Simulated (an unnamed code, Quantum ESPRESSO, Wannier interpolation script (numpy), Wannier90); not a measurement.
## honeycomb sheet of GaAs: topological class of the filled bands

Do the filled bands of honeycomb sheet of GaAs carry a topological index?

Method: PBE, plane waves, spinors with spin–orbit coupling, in the unnamed code.

This is a report of a sequence of runs, with most program output left out.

**1. The starting structure**

The cell holds 2 atoms: 1 Ga and 1 As. Its edges and angles: a = 4.043 Å, b = 4.043 Å, c = 13.600 Å, α = 90.0°, β = 90.0°, γ = 120.0°. own sheet built from covalent radii, 13 A of vacuum; start for a relaxation. Vacuum lies along c.

Coordinates:

```cif
data_structure
_symmetry_space_group_name_H-M 'P 1'
_symmetry_Int_Tables_number 1
_cell_length_a 4.0428
_cell_length_b 4.0428
_cell_length_c 13.6000
_cell_angle_alpha 90.000
_cell_angle_beta 90.000
_cell_angle_gamma 120.000
_cell_volume 192.50
loop_
_atom_site_label
_atom_site_type_symbol
_atom_site_fract_x
_atom_site_fract_y
_atom_site_fract_z
_atom_site_occupancy
Ga1 Ga 0.33333 0.66667 0.52206 1
As2 As 0.66667 0.33333 0.47794 1
```

 

**2. Coarse relaxation**

The built sheet is only a guess, so atoms and in-plane cell are relaxed first, cheaply: no spin–orbit coupling and a coarse mesh. The height of the cell is held.

The input, input.yaml:

```yaml
crystal:
  lattice:
    - [4.042808, 0.0, 0.0]
    - [-2.021404, 3.501175, 0.0]
    - [0.0, 0.0, 13.6]
  atoms:
    - { symbol: Ga, position: [0.33333333, 0.66666667, 0.52205882] }
    - { symbol: As, position: [0.66666667, 0.33333333, 0.47794118] }
kpoints:
  mp_grid: { grid: [5, 5, 1] }
scf:
  occupations: { method: fermi_dirac, width: 0.05 }
  max_iter: 100
hamiltonian:
  xc: pbe
relax:
  adjacent_minimum: "off"
  f_tol: 0.05
  max_steps: 40
  cell: { fix: [c, alpha, beta] }
```

The run is started by

```
$ dft run input.yaml --threads 4 --pin off --max-ram 10240MiB --backend cpu --events-out ev --progress --plain --runs-dir out
```

Run time: 1.1 s. Hardware: 4 threads of Arm Neoverse V2, shared host; peak memory 0.42 GiB.

Little changed from the start: no atom moved by 0.005 Å and no cell edge by 0.1 %.

**3. Relaxation**

A finer mesh and a tighter force limit carry the relaxation on; a new start also renews the basis for the changed cell.

The input, input.yaml:

```yaml
crystal:
  lattice:
    - [4.0428083287, 0.0, 0.0]
    - [-2.0214041644, 3.5011747153, 0.0]
    - [0.0, 0.0, 13.6]
  atoms:
    - { symbol: Ga, position: [0.3333333333, 0.6666666667, 0.52205882] }
    - { symbol: As, position: [0.6666666667, 0.3333333333, 0.47794118] }
kpoints:
  mp_grid: { grid: [7, 7, 1] }
scf:
  occupations: { method: fermi_dirac, width: 0.05 }
  max_iter: 100
hamiltonian:
  xc: pbe
relax:
  adjacent_minimum: "off"
  f_tol: 0.01
  max_steps: 60
  cell: { fix: [c, alpha, beta] }
```

Elapsed: 2.2 s, on 4 threads; peak memory 0.44 GiB; 7.6 s of CPU time.

Step by step:

```
step  energy less that of the first step (eV)  largest force component (eV/Å)  pressure (GPa)  volume (Å³)
   1                                   0.0000                          0.0468           -0.03       192.50
   2                                  -0.0003                          0.0121           -0.02       192.67
   3                                  -0.0004                          0.0006            0.00       192.52
  4*                                  -0.0004                          0.0006            0.00       192.52
```

Relaxation steps marked * repeat the geometry before them on a plane-wave basis chosen anew for their cell, so energy and pressure can jump there.

Forces are held to the 6 operations that the run works with; a distortion that breaks them can't arise in this run.

```
cell as run  before  after  change
      a (Å)   4.043  4.043  +0.0 %
      b (Å)   4.043  4.043  +0.0 %
```

Final coordinates:

```
Ga As
1.0
     4.04299    0.00000    0.00000
    -2.02150    3.50133    0.00000
     0.00000    0.00000   13.60000
Ga As
1 1
Direct
  0.33333 0.66667 0.52144
  0.66667 0.33333 0.47856
```

**4. The state with spin–orbit coupling, the unnamed code**

Spin–orbit coupling can change the order of the bands, so the run uses two-component states.

The input, input.yaml:

```yaml
crystal:
  lattice:
    - [4.0429929248, 0.0, 0.0]
    - [-2.0214964624, 3.5013345802, 0.0]
    - [0.0, 0.0, 13.6]
  atoms:
    - { symbol: Ga, position: [0.3333333333, 0.6666666667, 0.5214411794] }
    - { symbol: As, position: [0.6666666667, 0.3333333333, 0.4785588206] }
kpoints:
  mp_grid: { grid: [6, 6, 1] }
  band_path:
    path:
      - [0.0, 0.0, 0.0]
      - [0.5, 0.0, 0.0]
      - [0.3333333333, 0.3333333333, 0.0]
      - [0.0, 0.0, 0.0]
    npoints: 15
scf:
  occupations: { method: fermi_dirac, width: 0.05 }
  n_extra_bands: 10
  max_iter: 120
hamiltonian:
  xc: pbe
magnetization:
  noncollinear: true
  spin_orbit: true
output:
  write_bands: true
  eigenvalues: true
checkpoint:
  write: ck
```

The job ended after 12 s (4 threads; peak memory 0.88 GiB; 47 s of CPU time).

Numbers from this step:

```
Fermi energy                      : -1.581 eV
gap, the smaller of mesh and path : 1.12 eV
```

The run, held to time reversal, converged; its Fermi energy lies at -1.58 eV on this program's zero.

**5. Topological invariants**

The run restarts from the converged density, follows the filled states over planes of the zone, and reads parities where the symmetry of the state allows it.

input.yaml, the sections that differ from step 4:

```yaml
kpoints:
  mp_grid: { grid: [6, 6, 1] }
checkpoint:
  read: ck
output:
  topological_invariants: true
# crystal, scf, hamiltonian, magnetization: as in step 4
```

Run time: 11 s. Hardware: 4 threads; peak memory 0.88 GiB.

Planes of the zone:

```
normal   place  result
    b3  centre   ν = 0
```

The Z₂ index is 0: no edge states are protected by time reversal.

**6. Results**

| Item | Value |
| --- | --- |
| direct gap between filled and empty bands | open |
| Z₂ index of the sheet | 0 |

**Reading.** The Z₂ index is 0: no edge states are protected by time reversal.

[Logs and program files are shortened in this print: banners, set-up blocks, solver, clock and traceback lines can be left out without a mark of their own.]

[Logs are printed without paths, hosts, clocks, repeated set-up lines and the standing remarks that a program may print on its own settings, such as how far it seeks lower states.]

[Hosts, paths, dates, database ids (printed as entryN), source tags and the programs' standing remarks are cut or masked in the printed files.]

[Where a cell is said to come from a database of computed structures, the database is the Materials Project.]

[Lattice constants of own cells that a recipe calls measured were typed without a cited source.]

[This study's Quantum ESPRESSO runs used version 7.5.]
